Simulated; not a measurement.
# Barriers and T(E) in Si/CoSi2, part 2 of 5

Wanted: barrier heights, local density of states and T(E) for Si/CoSi2. The semiconductor is Si diamond(111), undoped, with its far face capped by hydrogen, and the metal is CoSi2 fluorite(111) turned by 180 degrees (type B), in direct contact. After relaxation the nearest pair at the metal is Si–Si at 2.39 Å, along the normal. The common net has a side of 3.868 Å, which strains the semiconductor by +0.0 % and the metal by +2.1 %, against typed lattice constants near PBE's. The first steps treat the bulk crystals alone.

PBE DFT, plane waves, PAW files (the session's first sound run).

So far. Step 2 (The strained electrode, 6 atoms): Little changed from the start: no atom moved by 0.005 Å and no cell edge by 0.1 %.

### 4. Relaxing the interfaces

System of this step: Si/CoSi2. The cell holds 18 atoms: 15 Si, 2 Co and 1 H. Cell: a = 3.868 Å, b = 3.868 Å, c = 38.564 Å, α = 90.0°, β = 90.0°, γ = 120.0°. Vacuum lies along c.

The bonds at the contact set its dipole, and with it the barrier heights, so the interface is relaxed first in a short slab. The dipole correction removes the field between the unlike outer faces.

input.yaml

```yaml
crystal:
  lattice:
    - [3.868, 0.0, 0.0]
    - [-1.934, 3.3497862618, 0.0]
    - [0.0, 0.0, 38.563739936]
  atoms:
    - { symbol: Si, position: [0.0, 0.0, 0.2074487592] }
    - { symbol: Si, position: [0.33333333, 0.66666667, 0.2279215791] }
    - { symbol: Si, position: [0.33333333, 0.66666667, 0.2893400388] }
    - { symbol: Si, position: [0.66666667, 0.33333333, 0.3098128587] }
    - { symbol: Si, position: [0.66666667, 0.33333333, 0.3712313185] }
    - { symbol: Si, position: [0.0, 0.0, 0.3917041384] }
    - { symbol: Si, position: [0.0, 0.0, 0.4505677238] }
    - { symbol: Si, position: [0.33333333, 0.66666667, 0.4710405437] }
    - { symbol: Si, position: [0.33333333, 0.66666667, 0.5324590034] }
    - { symbol: Si, position: [0.66666667, 0.33333333, 0.5529318233] }
    - { symbol: Si, position: [0.66666667, 0.33333333, 0.6143502831] }
    - { symbol: Si, position: [0.0, 0.0, 0.634823103] }
    - { symbol: Si, position: [0.0, 0.0, 0.6936866884] }
    - { symbol: Co, position: [0.66666667, 0.33333333, 0.7134595989] }
    - { symbol: Si, position: [0.33333333, 0.66666667, 0.7332325094] }
    - { symbol: Si, position: [0.66666667, 0.33333333, 0.7727783303] }
    - { symbol: Co, position: [0.33333333, 0.66666667, 0.7925512408] }
    - { symbol: H, position: [0.0, 0.0, 0.1685521169] }
kpoints:
  mp_grid: { grid: [8, 8, 1] }
scf:
  occupations: { method: fermi_dirac, width: 0.1 }
  max_iter: 150
hamiltonian:
  xc: pbe
efield:
  axis: 3
  dipole_correction: true
relax:
  f_tol: 0.04
  max_steps: 60
output:
  forces: true
```

Launch:

```console
$ dft run input.yaml --threads 8 --pin off --max-ram 24576MiB --backend cpu --events-out ev --progress --plain --runs-dir out
```

Numbers of over 12 decimals in the logs are rounded to 6 here.

Output:

```text
[...]
Crystal: 18 atoms, lattice volume = 499.669 Å³
Basis set: ecut = 420 eV, 9873 PW (Γ), exchange–correlation on 54×54×540 points (8 copies of the dense FFT grid, shifted against one another)
Bands: 66, of which v1, the nominal top of the filled ones, is band 48 counted from 1 (47 counted from 0)
Symmetry: 6 space group operations
[...]
k-points: 10 of 64 (time reversal used)
[...]
SCF iter   1: F=—  HF=-19804.605279 eV  |F-HF|=—  |Δ(HF+E_count)|=         —  Δρ=6.58e-3  dr2=4.99e-1  ethr=1.77e-3  p=-0.022 e·Å  D=-8.04e-3 V/Å  ΔV_dip=0.31 eV  dr2_dipole=3.27e-1  V_vac-E_F(+/−)=4.01/3.69 eV  ⟨swp⟩=11.0  Hψ=3935  notcnv=0  defer=4
efield: sawtooth ramp at fractional position 0.9306 (placed from the atoms, in the widest stretch of the axis that holds none; the zero of the levels goes with the place), width 0.1000; the density the first Hamiltonian is built on has a dipole p = -0.022 e·Å; the dipole correction subtracts the counter field D = -8.04e-3 V/Å, which shifts the + side's vacuum level by +0.31 eV against the − side's; the planar-averaged density in the ramp window peaks in size at 6.2e-5 e/Å³
[...]
SCF iter   2: F=—  HF=-19804.892901 eV  |F-HF|=—  |Δ(HF+E_count)|=   2.88e-1  Δρ=7.00e-3  dr2=4.49e0  ethr=5.26e-4  p=0.171 e·Å  D=6.20e-2 V/Å  ΔV_dip=-2.39 eV  dr2_dipole=4.27e0  V_vac-E_F(+/−)=4.04/6.43 eV  ⟨swp⟩=4.4  Hψ=1269  notcnv=0  defer=22  recentre
[...]
SCF iter  11: F=-19804.575859 eV  HF=-19804.575857 eV  |F-HF|=1.94e-6  |Δ(HF+E_count)|=   2.08e-5  Δρ=2.23e-5  dr2=6.21e-6  ethr=4.21e-8  p=0.028 e·Å  D=1.00e-2 V/Å  ΔV_dip=-0.39 eV  dr2_dipole=1.76e-7  V_vac-E_F(+/−)=4.10/4.49 eV  ⟨swp⟩=4.0  Hψ=1824  notcnv=0
WARN: efield: at this solve's end the planar-averaged density reaches 1.71e-5 e/Å³ inside the ramp window [0.9046, 0.0565] (bound 1e-5 e/Å³); by the running means of the window's planes the mean density over a ramp is at most 1.46e-5 e/Å³, which is held to the bound (the quickstart, § The vacuum guard, A window that rings); the window's nearer edge stands 4.32 Å from this solve's nearest atom along the axis. Its work [...]
SCF 1 converged in 11 iterations: F = -19804.575859 eV  dr2 = 6.21e-6
[...]
relax step   1: F+E_penalty+E_count = -19804.57585927 eV  Δ(F+E_penalty+E_count) = +0.000e0 eV  max|allowed force component| = 1.612e0 eV/Å  Δτ_max = 0.0000 Å  (11 SCF iters, dr2 threshold 4.00e-5 eV, accepted)
[...]
SCF iter   1: F=—  HF=-19804.840192 eV  |F-HF|=—  |Δ(HF+E_count)|=         —  Δρ=5.57e-3  dr2=2.58e-1  ethr=2.71e-4  p=0.028 e·Å  D=1.00e-2 V/Å  ΔV_dip=-0.39 eV  dr2_dipole=4.85e-3  V_vac-E_F(+/−)=4.07/4.45 eV  ⟨swp⟩=1.1  Hψ=2434  notcnv=0  defer=19
efield: sawtooth ramp at fractional position 0.9306 (handed on by an earlier solve), width 0.1000; the density the first Hamiltonian is built on has a dipole p = 0.028 e·Å; the dipole correction subtracts the counter field D = 1.00e-2 V/Å, which shifts the + side's vacuum level by -0.39 eV against the − side's; the planar-averaged density in the ramp window peaks in size at 1.4e-5 e/Å³
[...]
SCF iter   2: F=—  HF=-19804.844032 eV  |F-HF|=—  |Δ(HF+E_count)|=   3.84e-3  Δρ=5.03e-3  dr2=2.67e-1  ethr=2.71e-4  p=0.052 e·Å  D=1.90e-2 V/Å  ΔV_dip=-0.73 eV  dr2_dipole=3.61e-2  V_vac-E_F(+/−)=4.07/4.80 eV  ⟨swp⟩=3.3  Hψ=1352  notcnv=0  defer=19
[...]
SCF iter   8: F=-19804.808843 eV  HF=-19804.808866 eV  |F-HF|=2.22e-5  |Δ(HF+E_count)|=   6.95e-5  Δρ=7.53e-5  dr2=7.81e-5  ethr=1.05e-7  p=0.020 e·Å  D=7.13e-3 V/Å  ΔV_dip=-0.28 eV  dr2_dipole=2.29e-5  V_vac-E_F(+/−)=4.17/4.44 eV  ⟨swp⟩=4.0  Hψ=2617  notcnv=0
[...]
SCF 2 converged in 8 iterations: F = -19804.808843 eV  dr2 = 7.81e-5
relax step   2: F+E_penalty+E_count = -19804.80884333 eV  Δ(F+E_penalty+E_count) = -2.330e-1 eV  max|allowed force component| = 7.989e-1 eV/Å  Δτ_max = 0.1060 Å  (8 SCF iters, dr2 threshold 1.00e-4 eV, accepted)
SCF iter   1: F=—  HF=-19804.943291 eV  |F-HF|=—  |Δ(HF+E_count)|=         —  Δρ=1.20e-2  dr2=1.10e0  ethr=2.17e-3  p=0.020 e·Å  D=7.13e-3 V/Å  ΔV_dip=-0.28 eV  dr2_dipole=4.74e-2  V_vac-E_F(+/−)=4.13/4.40 eV  ⟨swp⟩=4.3  Hψ=1890  notcnv=0  defer=13
[...]
SCF iter   9: F=-19804.896470 eV  HF=-19804.896457 eV  |F-HF|=1.29e-5  |Δ(HF+E_count)|=   1.60e-5  Δρ=4.12e-5  dr2=1.15e-5  ethr=4.20e-8  p=0.011 e·Å  D=4.06e-3 V/Å  ΔV_dip=-0.16 eV  dr2_dipole=1.64e-6  V_vac-E_F(+/−)=4.25/4.41 eV  ⟨swp⟩=4.6  Hψ=2106  notcnv=0
SCF 3 converged in 9 iterations: F = -19804.896470 eV  dr2 = 1.15e-5
relax step   3: F+E_penalty+E_count = -19804.89646997 eV  Δ(F+E_penalty+E_count) = -8.763e-2 eV  max|allowed force component| = 1.402e-1 eV/Å  Δτ_max = 0.1187 Å  (9 SCF iters, dr2 threshold 3.99e-5 eV, accepted)
[...]
relax step   4: F+E_penalty+E_count = -19804.89935212 eV  Δ(F+E_penalty+E_count) = -2.882e-3 eV  max|allowed force component| = 4.039e-2 eV/Å  Δτ_max = 0.0225 Å  (11 SCF iters, accepted)
SCF iter   1: F=—  HF=-19804.899489 eV  |F-HF|=—  |Δ(HF+E_count)|=         —  Δρ=2.13e-4  dr2=3.21e-4  ethr=1.27e-5  p=0.010 e·Å  D=3.56e-3 V/Å  ΔV_dip=-0.14 eV  dr2_dipole=3.85e-6  V_vac-E_F(+/−)=4.27/4.40 eV  ⟨swp⟩=1.5  Hψ=846  notcnv=0  defer=17
[...]
SCF iter   8: F=-19804.899502 eV  HF=-19804.899502 eV  |F-HF|=1.63e-7  |Δ(HF+E_count)|=   2.15e-7  Δρ=1.24e-6  dr2=3.82e-8  ethr=1.05e-10  p=0.010 e·Å  D=3.62e-3 V/Å  ΔV_dip=-0.14 eV  dr2_dipole=1.68e-8  V_vac-E_F(+/−)=4.26/4.40 eV  ⟨swp⟩=3.9  Hψ=2418  notcnv=0
SCF 5 converged in 8 iterations: F = -19804.899502 eV  dr2 = 3.82e-8
relax step   5: F+E_penalty+E_count = -19804.89950183 eV  Δ(F+E_penalty+E_count) = -1.497e-4 eV  max|allowed force component| = 3.377e-3 eV/Å  Δτ_max = 0.0031 Å  (8 SCF iters, accepted)
SCF converged after 8 iterations
Free energy (F): -19804.899502 eV
[...]
Internal energy: -19804.770889 eV  (E = F + TS)
E sigma→0 (E₀):  -19804.835195 eV
Entropy (-TS):   -0.128613 eV (-7.145 meV/atom)
Fermi energy:    3.142142 eV
Dipole field:    D = 0.003735 V/Å  (p = 0.010313 e·Å, saw-weighted, corrected)
Work function:   Φ+ = 4.2618 eV   Φ− = 4.4060 eV
Levels:          The Fermi level and band energies are counted from a zero that moves with the ramp; work functions are not
[...]
--- Forces (eV/Å), atoms counted from 1 ---
  atom   1  Si     0.00000000    -0.00000000    -0.00238033
  atom   2  Si    -0.00000000     0.00000000     0.00042874
  atom   3  Si     0.00000000    -0.00000000    -0.00093210
  atom   4  Si     0.00000000     0.00000000     0.00095808
  atom   5  Si     0.00000000    -0.00000000     0.00012697
  atom   6  Si     0.00000000     0.00000000     0.00040000
  atom   7  Si     0.00000000    -0.00000000    -0.00135933
  atom   8  Si     0.00000000     0.00000000    -0.00011481
  atom   9  Si     0.00000000    -0.00000000    -0.00316501
  atom  10  Si     0.00000000     0.00000000     0.00155515
  atom  11  Si     0.00000000    -0.00000000     0.00337405
  atom  12  Si     0.00000000     0.00000000    -0.00002271
  atom  13  Si     0.00000000     0.00000000    -0.00144821
  atom  14  Co     0.00000000    -0.00000000     0.00260449
  atom  15  Si     0.00000000    -0.00000000    -0.00158136
  atom  16  Si     0.00000000     0.00000000    -0.00201710
  atom  17  Co    -0.00000000     0.00000000     0.00145294
  atom  18  H      0.00000000     0.00000000     0.00206399
  max |Σ_I F_I| component: 5.66e-5 eV/Å
--- Relaxed structure (5 steps of the walk, 5 accepted, 0 SCFs on fresh bases) ---
  F+E_penalty+E_count = -19804.89950183 eV   max|allowed force component| = 3.377e-3 eV/Å
  atoms:
    - { symbol: Si, position: [0, -1.5315990675353677e-19, 0.207089] }
    - { symbol: Si, position: [0.333333, 0.666667, 0.226828] }
    - { symbol: Si, position: [0.333333, 0.666667, 0.288162] }
    - { symbol: Si, position: [0.666667, 0.333333, 0.308642] }
    - { symbol: Si, position: [0.666667, 0.333333, 0.370038] }
    - { symbol: Si, position: [-2.570982979549409e-19, -5.141965959098812e-19, 0.390497] }
    - { symbol: Si, position: [2.868880311448274e-19, 5.737760622896553e-19, 0.451914] }
    - { symbol: Si, position: [0.333333, 0.666667, 0.472360] }
    - { symbol: Si, position: [0.333333, 0.666667, 0.533783] }
    - { symbol: Si, position: [0.666667, 0.333333, 0.554222] }
    - { symbol: Si, position: [0.666667, 0.333333, 0.615751] }
    - { symbol: Si, position: [2.8516887460341102e-19, 5.703377492068226e-19, 0.636162] }
    - { symbol: Si, position: [9.401764204970581e-19, 1.880352840994115e-18, 0.698100] }
    - { symbol: Co, position: [0.666667, 0.333333, 0.714361] }
    - { symbol: Si, position: [0.333333, 0.666667, 0.730378] }
    - { symbol: Si, position: [0.666667, 0.333333, 0.774112] }
    - { symbol: Co, position: [0.333333, 0.666667, 0.787431] }
    - { symbol: H, position: [-1.0465289127390788e-19, -2.0930578254781573e-19, 0.168061] }
```

Wall time 21 s (8 threads of Arm Neoverse V2, shared host); peak memory 1.5 GiB; 2.7 min of CPU time.

Relaxation path:

| step | energy less that of the first step (eV) | largest force component (eV/Å) |
| --- | --- | --- |
| 1 | 0.0000 | 1.6117 |
| 2 | -0.2330 | 0.7989 |
| 3 | -0.3206 | 0.1402 |
| 4 | -0.3235 | 0.0404 |
| 5 | -0.3236 | 0.0034 |

Forces are held to the 6 operations that the run works with; a distortion that breaks them can't arise in this run.

The atoms that moved most (Å):

| atom | dx | dy | dz | length |
| --- | --- | --- | --- | --- |
| Co17 | 0.000 | 0.000 | -0.197 | 0.197 |
| Si13 | 0.000 | 0.000 | 0.170 | 0.170 |
| Si15 | 0.000 | 0.000 | -0.110 | 0.110 |
| Si11 | 0.000 | 0.000 | 0.054 | 0.054 |
| Si7 | 0.000 | 0.000 | 0.052 | 0.052 |
| Si12 | 0.000 | 0.000 | 0.052 | 0.052 |
| Si16 | 0.000 | 0.000 | 0.051 | 0.051 |
| Si9 | 0.000 | 0.000 | 0.051 | 0.051 |

Numbers from this step:

* free energy: -19804.8995 eV
* Fermi energy: 3.142 eV

The largest force component on a free atom ends at 0.0034 eV/Å. At one or more of this run's solves the program warned of density in the dipole ramp over its bound, where dipole, forces and levels can be off.

(Continued in part 3 of 5.)

[Logs are printed without paths, hosts, clocks, repeated set-up lines and the standing remarks that a program may print on its own settings, such as how far it seeks lower states.]

[Hosts, paths, dates, database ids (printed as entryN), source tags and the programs' standing remarks are cut or masked in the printed files.]
